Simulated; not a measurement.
# Alpha-In2S3 ferroelectric layer monolayer in a perpendicular field, part 2 of 2

Wanted: the out-of-plane response of the alpha-In2S3 ferroelectric layer monolayer. A positive field points along +c.

Plane-wave DFT, PBE-D3(BJ), built-in PAW (set soft_1); PAW set soft_1.

So far. Step 2 (Relaxing the slab): The lattice constant a goes from 3.940 to 3.882 Å.

### 3. Atoms held, field 0

A sawtooth potential applies the field, turning back in the middle of the vacuum. With the dipole correction the typed value is the field outside the slab. The induced dipole is small, so the SCF threshold is tight.

The cell differs from the one that the last finished run ended in (c 44.225 → 24.393 Å).

input.yaml reads:

```yaml
crystal:
  lattice:
    - [3.8817803132, 0.0, 0.0]
    - [-1.9408901566, 3.3617203631, 0.0]
    - [0.0, 0.0, 24.3934148858]
  atoms:
    - { symbol: S, position: [0.0, 0.0, 0.3689520324] }
    - { symbol: In, position: [0.3333333333, 0.6666666667, 0.4165682511] }
    - { symbol: S, position: [0.3333333333, 0.6666666667, 0.514749057] }
    - { symbol: In, position: [0.6666666667, 0.3333333333, 0.5810948627] }
    - { symbol: S, position: [0.0, 0.0, 0.6310479676] }
kpoints:
  mp_grid: { grid: [12, 12, 1] }
  band_path:
    path: [[0, 0, 0], [0.5, 0, 0], [0.33333333, 0.33333333, 0], [0, 0, 0]]
    npoints: 16
hamiltonian:
  xc: pbe
  dispersion: d3bj
  pseudopotentials: { kind: paw, paw: { folder: soft_1 } }
scf:
  occupations: { method: fermi_dirac, width: 0.02585 }
  convergence: { dr2_threshold: 1.0e-10 }
efield:
  axis: 3
  dipole_correction: true
  ramp_position: 0.97
  ramp_width: 0.06
  amplitude: 0
output:
  dos: { projected: true, e_range: [-6, 5] }
  write_potential: true
  write_density: true
  volumetric_format: npy
  elf: true
```

Command:

```
dft run input.yaml --threads 2 --pin off --max-ram 3072MiB --backend cpu --events-out ev --progress --plain --runs-dir out
```

Numbers of over 12 decimals in the logs are rounded to 6 here.

The program printed:

```text
[...]
Crystal: 5 atoms, lattice volume = 318.321 Å³
Basis set: ecut = 420 eV, 6285 PW (Γ)
Bands: 27, of which v1, the nominal top of the filled ones, is band 22 counted from 1 (21 counted from 0)
Symmetry: 6 space group operations
[...]
k-points: 19 of 144 (time reversal used)
[...]
SCF iter   1: F=—  HF=-13907.173761 eV  |F-HF|=—  |Δ(HF+E_count)|=         —  Δρ=2.63e-2  dr2=4.72e0  ethr=3.10e-3  p=0.000 e·Å  D=4.12e-8 V/Å  ΔV_dip=-0.00 eV  dr2_dipole=2.14e-1  V_vac-E_F(+/−)=6.45/6.45 eV  ⟨swp⟩=12.7  Hψ=3523  notcnv=0
efield: sawtooth ramp at fractional position 0.9700 (set: `efield.ramp_position`, or a place that a band, a saddle search or an elastic batch's reference lends), width 0.0600; the density the first Hamiltonian is built on has a dipole p = 0.000 e·Å; the dipole correction subtracts the counter field D = 4.12e-8 V/Å, which shifts the + side's vacuum level by -0.00 eV against the − side's; the planar-averaged density in the ramp window peaks in size at 3.4e-7 e/Å³
[...]
SCF iter   2: F=—  HF=-13906.057319 eV  |F-HF|=—  |Δ(HF+E_count)|=    1.12e0  Δρ=1.23e-2  dr2=1.55e0  ethr=3.10e-3  p=-0.209 e·Å  D=-1.19e-1 V/Å  ΔV_dip=2.90 eV  dr2_dipole=4.18e-1  V_vac-E_F(+/−)=7.45/4.55 eV  ⟨swp⟩=4.3  Hψ=1418  notcnv=0  defer=19
[...]
SCF iter  13: F=-13905.877681 eV  HF=-13905.877681 eV  |F-HF|=4.91e-11  |Δ(HF+E_count)|=  1.71e-10  Δρ=6.94e-8  dr2=3.71e-11  ethr=1.00e-12  p=-0.106 e·Å  D=-6.03e-2 V/Å  ΔV_dip=1.47 eV  dr2_dipole=8.93e-12  V_vac-E_F(+/−)=6.39/4.92 eV  ⟨swp⟩=15.1  Hψ=1983  notcnv=0
SCF 1 converged in 13 iterations: F = -13905.877681 eV  dr2 = 3.71e-11
[...]
NSCF: frozen V_eff on 49 k-points
efield: sawtooth ramp at fractional position 0.9700 (kept from the solve that this one continues, or follows in the run), width 0.0600; the density the first Hamiltonian is built on has a dipole p = -0.106 e·Å; the dipole correction subtracts the counter field D = -6.03e-2 V/Å, which shifts the + side's vacuum level by +1.47 eV against the − side's; the planar-averaged density in the ramp window peaks in size at 4.6e-7 e/Å³
WARN: The output density's exchange-correlation potential varies sharply where the density is thin. Do not read a vacuum level from v_tot or v_xc, or from such a field of the output density. On a cell that repeats whose density bears no net charge and no dipole along the vacuum's axis use v_es (v_loc + v_h of the components); under efield.dipole_correction with no amplitude use v_es + v_field, which holds any externa [...]
SCF converged after 13 iterations
Free energy (F): -13905.877681 eV
[...]
Internal energy: -13905.877681 eV  (E = F + TS)
E sigma→0 (E₀):  -13905.877681 eV
Fermi energy:    -0.959255 eV
Dipole field:    D = -0.060348 V/Å  (p = -0.106161 e·Å, saw-weighted, corrected)
Work function:   Φ+ = 6.3902 eV   Φ− = 4.9181 eV
Levels:          The Fermi level and band energies are counted from a zero that moves with the ramp; work functions are not
[...]
--- Band table (eV; the first three rows and the last of 19) ---
  k-point 0: bands = [... 18 lower, -2.0327, -2.0327, -1.6467, -1.6467, -0.3774, 1.1738, 2.6637, 3.5528, ... 1 higher]
  k-point 1: bands = [... 18 lower, -2.2316, -2.1705, -1.8710, -1.6164, -0.0726, 1.4544, 2.9414, 3.3439, ... 1 higher]
  k-point 2: bands = [... 18 lower, -2.5658, -2.4617, -2.1188, -1.6056, 0.4504, 1.7958, 2.7201, 3.5573, ... 1 higher]
  k-point 18: bands = [... 18 lower, -3.7629, -3.6840, -2.9993, -1.8192, 1.2699, 1.4657, 2.8519, 3.7122, ... 1 higher]
```

Wall time 18 s (2 threads of Arm Neoverse V2, shared host); peak memory 0.58 GiB; 36 s of CPU time.

This step gave:

```yaml
gap_on_the_k_mesh: 1.228 eV
dipole_along_the_normal: -0.1062 e·Å
gap_along_the_path: 1.227 eV
smallest_direct_gap_along_the_path: 1.269 eV
step_between_the_vacuum_levels: 1.472 eV
ionisation_energy_upper_face: 7.035 eV
electron_affinity_upper_face: 5.808 eV
ionisation_energy_lower_face: 5.563 eV
gap_the_smaller_of_path_and_mesh: 1.227 eV
```

Running mean over a fixed 2.6 Å (it still follows the layers) of the planar mean; the ramp of the sawtooth is left out. Table of electron's electrostatic potential energy less the Fermi level by z:

| z (Å) | electron's electrostatic potential energy less the Fermi level (eV) |
| --- | --- |
| 3.0 | 4.92 |
| 3.5 | 4.92 |
| 4.0 | 4.92 |
| 4.5 | 4.92 |
| 5.0 | 4.92 |
| 5.5 | 4.91 |
| 6.0 | 4.89 |
| 6.5 | 4.81 |
| 7.0 | 4.41 |
| 7.5 | 2.97 |
| 8.0 | 0.743 |
| 8.5 | -1.87 |
| 9.0 | -4.37 |
| 9.5 | -6.24 |
| 10.0 | -6.07 |
| 10.5 | -4.45 |
| 11.0 | -2.97 |
| 11.5 | -2.05 |
| 12.0 | -1.31 |
| 12.5 | -1.73 |
| 13.0 | -3.42 |
| 13.5 | -4.70 |
| 14.0 | -5.22 |
| 14.5 | -5.34 |
| 15.0 | -4.45 |
| 15.5 | -2.21 |
| 16.0 | 0.312 |
| 16.5 | 2.78 |
| 17.0 | 4.85 |
| 17.5 | 6.03 |
| 18.0 | 6.31 |
| 18.5 | 6.37 |
| 19.0 | 6.39 |
| 19.5 | 6.39 |
| 20.0 | 6.39 |
| 20.5 | 6.39 |
| 21.0 | 6.39 |

The density of states has structure finer than the step of the table below, so its rows give means over 0.25 eV, whole bins alone (the curve runs from -6 to 2.57 eV). Peaks (eV: height): -5.940: 12.6, -4.020: 14.2, -3.440: 7.54, -2.860: 7.57, -1.200: 10.5, -0.900: 15.6, 2.350: 6.54.

Density of states against energy, zero at the Fermi level of the run, which the smearing sets inside the gap; means over each step:

energy (eV), density of states (states/eV a cell) and a bar:
```
    -5.75        0.3 ##
    -5.50        2.8 #############
    -5.25        1.2 #####
    -5.00        0.8 ####
    -4.75        0.6 ###
    -4.50        0.9 ####
    -4.25        1.2 ######
    -4.00        6.6 ##############################
    -3.75        3.6 ################
    -3.50        3.6 ################
    -3.25        3.9 ##################
    -3.00        3.0 ##############
    -2.75        4.6 #####################
    -2.50        4.8 ######################
    -2.25        3.8 #################
    -2.00        2.6 ############
    -1.75        2.7 ############
    -1.50        2.9 #############
    -1.25        4.9 ######################
    -1.00        4.6 #####################
    -0.75        4.4 ####################
    -0.50        0.0 
    -0.25        0.0 
     0.00        0.0 
     0.25        0.0 
     0.50        0.0 
     0.75        0.1 #
     1.00        0.2 #
     1.25        0.3 #
     1.50        1.2 #####
     1.75        2.6 ############
     2.00        2.9 #############
     2.25        4.6 #####################
```

Projected DOS per atom over height of the atomic layer and energy from the Fermi level. Layers: S In S In S from below.

Ten even steps from '0' (0.00 states/eV) to '9' (2.77 states/eV), each cell a mean:
```
23131
23111
12000
00000
00000
00000
00000
00000
00609
00408
00304
10303
30513
70312
61101
51211
52522
21100
00000
00000
00132
11110
```
Columns: height of the atomic layer (Å) from 9 to 15.4 (not evenly spaced); rows upwards: energy from the Fermi level (eV) from -5.96 to 2.5.

The electronic bands at the labelled points (eV, zero at the Fermi level of the run, which the smearing sets inside the gap):

| point | band 19 | band 20 | band 21 | band 22 | band 23 | band 24 | band 25 | band 26 |
| --- | --- | --- | --- | --- | --- | --- | --- | --- |
| Γ | -1.07 | -1.07 | -0.69 | -0.69 | 0.58 | 2.13 | 3.62 | 4.51 |
| halfway | -2.02 | -1.82 | -1.19 | -0.68 | 1.71 | 2.54 | 3.30 | 4.72 |
| M | -2.59 | -2.35 | -1.16 | -0.80 | 1.45 | 1.90 | 2.69 | 4.67 |
| halfway | -2.75 | -2.52 | -1.59 | -0.90 | 2.05 | 2.21 | 3.36 | 4.71 |
| K | -2.80 | -2.72 | -2.04 | -0.86 | 2.23 | 2.42 | 3.81 | 4.67 |
| halfway | -2.68 | -1.58 | -1.26 | -1.00 | 2.03 | 2.72 | 3.66 | 4.32 |
| Γ | -1.07 | -1.07 | -0.69 | -0.69 | 0.58 | 2.13 | 3.62 | 4.51 |

Electrostatic potential energy in the ca plane at fractional y = 0.667, with atoms of In and S within 0.2 Å of it. With pseudopotentials it is smooth inside the atoms' cores, unlike the true potential.

Values in eV, 6 rows by 16 columns, each cell a mean:
```
  5   5   4   4   4   4   3  -1   0   1   3   2  -4  -4   1   5
  5   5   4   4   4   4   3   0  -1   0   3   2  -3  -2   1   5
  5   5   4   4   4   4   4   0 -17 -12  -4 -11   0   1   3   5
  5   5   4   4   4   4   3  -4 -36 -29 -21 -35  -2   3   4   5
  5   5   4   4   4   4   3  -3 -33 -26 -17 -32  -1   3   4   5
  5   5   4   4   4   4   3   0 -10  -6   0  -4   0   0   3   5
```
Columns run along c (16.0 Å, from fractional 0.06 to 0.72 of the cell; values clipped at the 3rd and 97th percentile), rows up along a (3.9 Å). Atoms in or near the plane, at fractional coordinates: In at (0.42, 0.33), S at (0.51, 0.33).

Valence density in the ca plane at fractional y = 0.667, with atoms of In and S within 0.2 Å of it. It is the smooth field of the valence electrons, not physical close to the nuclei.

Ten steps, logarithmic in the rise over the least value, from '0' (0.00 × 1e0 e/Å³) to '9' (9.58 × 1e0 e/Å³), each cell a mean:
```
00000000000000000012232211000111112233322100
00000000000000000012232211000001112333332100
00000000000000000011222211000111112233322100
00000000000000000001222332112233222222211000
00000000000000000000124565323455432111100000
00000000000000000000136898534555532100000000
00000000000000000000137999644533542100000000
00000000000000000000126887534555532100000000
00000000000000000001123554323444421111110000
00000000000000000001222222111223222222221000
```
Columns run along c (16.0 Å, from fractional 0.06 to 0.72 of the cell), rows up along a (3.9 Å). Atoms in or near the plane, at fractional coordinates: In at (0.42, 0.33), S at (0.51, 0.33).

ELF in the ca plane at fractional y = 0.667, with atoms of In and S within 0.2 Å of it. It is the smooth field of the valence electrons, not physical close to the nuclei.

Values, 6 rows by 16 columns, each cell a mean:
```
0.00 0.00 0.00 0.00 0.00 0.08 0.46 0.69 0.48 0.10 0.10 0.17 0.16 0.47 0.70 0.37
0.00 0.00 0.00 0.00 0.00 0.06 0.40 0.64 0.42 0.13 0.22 0.33 0.17 0.44 0.65 0.32
0.00 0.00 0.00 0.00 0.00 0.01 0.11 0.28 0.21 0.22 0.65 0.82 0.29 0.21 0.24 0.08
0.00 0.00 0.00 0.00 0.00 0.00 0.02 0.14 0.09 0.15 0.64 0.39 0.43 0.03 0.02 0.01
0.00 0.00 0.00 0.00 0.00 0.00 0.03 0.15 0.13 0.18 0.68 0.58 0.40 0.06 0.05 0.01
0.00 0.00 0.00 0.00 0.00 0.02 0.19 0.40 0.26 0.21 0.57 0.75 0.23 0.30 0.38 0.15
```
Columns run along c (16.0 Å, from fractional 0.06 to 0.72 of the cell), rows up along a (3.9 Å). Atoms in or near the plane, at fractional coordinates: In at (0.42, 0.33), S at (0.51, 0.33).

The gap is 1.23 eV, with the valence edge 7.03 eV and the conduction edge 5.81 eV under the upper vacuum level.

### 4. Single point, field 0.1 V/Å

input.yaml, as its differences from that of step 3:

```diff
@@ -26,7 +26,6 @@
   dipole_correction: true
-  ramp_position: 0.97
-  ramp_width: 0.06
-  amplitude: 0
+  ramp_position: 0.9488
+  ramp_width: 0.1025
+  amplitude: 0.1
 output:
-  dos: { projected: true, e_range: [-6, 5] }
   write_potential: true
@@ -34,2 +33 @@
   volumetric_format: npy
-  elf: true
```

The program printed:

```text
[...]
Crystal: 5 atoms, lattice volume = 318.321 Å³
Basis set: ecut = 420 eV, 6285 PW (Γ)
Bands: 27, of which v1, the nominal top of the filled ones, is band 22 counted from 1 (21 counted from 0)
Symmetry: 6 space group operations
[...]
k-points: 19 of 144 (time reversal used)
[...]
k-point 0: bands = [... 18 lower, -2.0264, -2.0264, -1.6227, -1.6227, -0.3978, 1.1888, 2.6763, 3.2991, ... 1 higher]
  k-point 1: bands = [... 18 lower, -2.2138, -2.1611, -1.8514, -1.5956, -0.0933, 1.4683, 2.9445, 3.2750, ... 1 higher]
  k-point 2: bands = [... 18 lower, -2.5550, -2.4496, -2.0963, -1.5877, 0.4305, 1.8076, 2.6977, 3.5349, ... 1 higher]
  k-point 18: bands = [... 18 lower, -3.7503, -3.6993, -2.9838, -1.7956, 1.2687, 1.4495, 2.8465, 3.6998, ... 1 higher]
[key lines of the parts left out:]
SCF converged after 13 iterations
Free energy (F): -13905.869882 eV
Fermi energy:    -0.959955 eV
Dipole field:    D = -0.028321 V/Å  (p = -0.049821 e·Å, saw-weighted, corrected)
```

Run time: 18 s. Hardware: 2 threads; peak memory 0.52 GiB; 35 s of CPU time.

The dipole is -0.0498 e·Å, 0.0563 e·Å from its value without field, and the gap 1.187 eV.

### 5. Single point, field -0.1 V/Å

input.yaml, as its differences from that of step 4:

```diff
@@ -28,3 +28,3 @@
   ramp_width: 0.1025
-  amplitude: 0.1
+  amplitude: -0.1
 output:
```

The program printed:

```text
[...]
Crystal: 5 atoms, lattice volume = 318.321 Å³
Basis set: ecut = 420 eV, 6285 PW (Γ)
Bands: 27, of which v1, the nominal top of the filled ones, is band 22 counted from 1 (21 counted from 0)
Symmetry: 6 space group operations
[...]
k-points: 19 of 144 (time reversal used)
[...]
k-point 0: bands = [... 18 lower, -2.0404, -2.0404, -1.6716, -1.6716, -0.3582, 1.1577, 2.6492, 3.7239, ... 1 higher]
  k-point 1: bands = [... 18 lower, -2.2508, -2.1813, -1.8912, -1.6380, -0.0531, 1.4394, 2.9322, 3.3744, ... 1 higher]
  k-point 2: bands = [... 18 lower, -2.5769, -2.4750, -2.1422, -1.6243, 0.4691, 1.7827, 2.7398, 3.5510, ... 1 higher]
  k-point 18: bands = [... 18 lower, -3.7763, -3.6682, -3.0157, -1.8436, 1.2698, 1.4810, 2.8567, 3.7234, ... 1 higher]
[key lines of the parts left out:]
SCF converged after 13 iterations
Free energy (F): -13905.891111 eV
Fermi energy:    -0.959412 eV
Dipole field:    D = -0.092349 V/Å  (p = -0.162456 e·Å, saw-weighted, corrected)
```

Run time: 18 s. Hardware: 2 threads; peak memory 0.52 GiB; 36 s of CPU time.

The dipole is -0.162 e·Å, -0.0563 e·Å from its value without field, and the gap 1.265 eV.

### 6. Response, atoms held

This step: plane-wave DFT, PBE-D3(BJ), built-in PAW (set soft_1); response to a field along the normal, atoms held; PAW set soft_1.

The dipoles give the slope, and the difference of two potentials shows where the field is screened.

This step gave:

```yaml
equivalent_conductor_thickness_p_eps_0ae: 7.809 Å
distance_between_the_outer_atoms: 6.393 Å
```

Table of dipole of the cell by applied field:

| applied field (V/Å) | dipole of the cell (e·Å) |
| --- | --- |
| -0.1000 | -0.162 |
| 0.0000 | -0.106 |
| 0.1000 | -0.0498 |

Local field over the applied field, running mean. From the potentials at -0.1 and 0.1 V/Å; running mean over 2.5 Å. Table of local field over applied field by z:

z (Å), local field over applied field and a bar:
```
      4.5      0.999 ##############################
      5.0      0.997 ##############################
      5.5      0.992 ##############################
      6.0      0.975 #############################
      6.5      0.932 ############################
      7.0      0.837 #########################
      7.5      0.689 ####################
      8.0      0.517 ##############
      8.5      0.343 #########
      9.0      0.201 ####
      9.5      0.131 ##
     10.0      0.120 ##
     10.5      0.119 ##
     11.0      0.122 ##
     11.5      0.113 #
     12.0      0.083 
     12.5      0.071 
     13.0      0.076 
     13.5      0.074 
     14.0      0.081 
     14.5      0.102 #
     15.0      0.135 ##
     15.5      0.227 #####
     16.0      0.380 ##########
     16.5      0.557 ################
     17.0      0.726 #####################
     17.5      0.865 ##########################
     18.0      0.946 ############################
     18.5      0.981 #############################
     19.0      0.994 ##############################
     19.5      0.998 ##############################
     20.0      0.999 ##############################
```

Electrons, planar mean, per unit field. The induced electron density by z:

| z (Å) | induced electron density (e/Å³ per V/Å) |
| --- | --- |
| 4.5 | 3.1e-6 |
| 5.0 | 1.1e-5 |
| 5.5 | 3.5e-5 |
| 6.0 | 1.1e-4 |
| 6.5 | 3.3e-4 |
| 7.0 | 9.0e-4 |
| 7.5 | 0.00213 |
| 8.0 | 0.00350 |
| 8.5 | 0.00239 |
| 9.0 | 8.9e-4 |
| 9.5 | 4.1e-4 |
| 10.0 | -0.00100 |
| 10.5 | -0.00112 |
| 11.0 | 8.1e-4 |
| 11.5 | 9.4e-4 |
| 12.0 | 1.9e-5 |
| 12.5 | 9.5e-4 |
| 13.0 | -0.00114 |
| 13.5 | -9.6e-4 |
| 14.0 | 8.6e-4 |
| 14.5 | 6.8e-4 |
| 15.0 | -6.2e-4 |
| 15.5 | -1.0e-3 |
| 16.0 | -0.00293 |
| 16.5 | -0.00330 |
| 17.0 | -0.00179 |
| 17.5 | -7.2e-4 |
| 18.0 | -2.6e-4 |
| 18.5 | -8.4e-5 |
| 19.0 | -2.5e-5 |
| 19.5 | -7.3e-6 |
| 20.0 | -2.1e-6 |

The smaller of the gaps on the path and on the k-mesh, counted as 0 under 0.03 eV. Table of gap by applied field:

| applied field (V/Å) | gap (eV) |
| --- | --- |
| -0.1000 | 1.26 |
| 0.0000 | 1.23 |
| 0.1000 | 1.19 |

By hand: between -0.1 and 0.1 V/Å the dipole changes by 0.1126 e·Å, a slope of 0.5632 e·Å²/V. A perfect conductor of thickness t has p = ε₀AEt, so t = 180.95 × 0.5632 / 13.049 = 7.81 Å (e/ε₀ = 180.95 V·Å, A in Å²).

The induced dipole is that of a conductor 7.81 Å thick.

### 7. What came out

```
gap without field                          : 1.23 eV
ionisation energy, upper face              : 7.03 eV
electron affinity, upper face              : 5.81 eV
step between the vacuum levels             : 1.47 eV
equivalent conductor thickness, atoms held : 7.81 Å
```

**Reading.** The induced dipole equals that of a perfect conductor 7.81 Å thick, while the outer atoms lie 6.39 Å apart; an out-of-plane ε follows only once a thickness t is chosen, by 1 − 1/ε = 7.81 Å / t. The two faces differ: the vacuum level above lies 1.47 eV higher than the one below. The gap goes from 1.23 eV to 1.26 eV at -0.1 V/Å. Semilocal functionals give gaps that are too small, and excitons are not included. Spin-orbit coupling is left out, which matters for the bands of elements this heavy.

[Logs are printed without paths, hosts, clocks, repeated set-up lines and the standing remarks that a program may print on its own settings, such as how far it seeks lower states.]

[Hosts, paths, dates, database ids (printed as entryN), source tags and the programs' standing remarks are cut or masked in the printed files.]

[Maps of the electrostatic potential energy from the program leave out the sawtooth potential of an applied field or a dipole correction, so their vacuum need not be flat; planar profiles and work functions include it.]

[The density of states shown here was stored with 400 of the rows of the run's finer table, so its peaks can read low, often by over a quarter, or be missed, and its means over a window can be off by a tenth or more.]
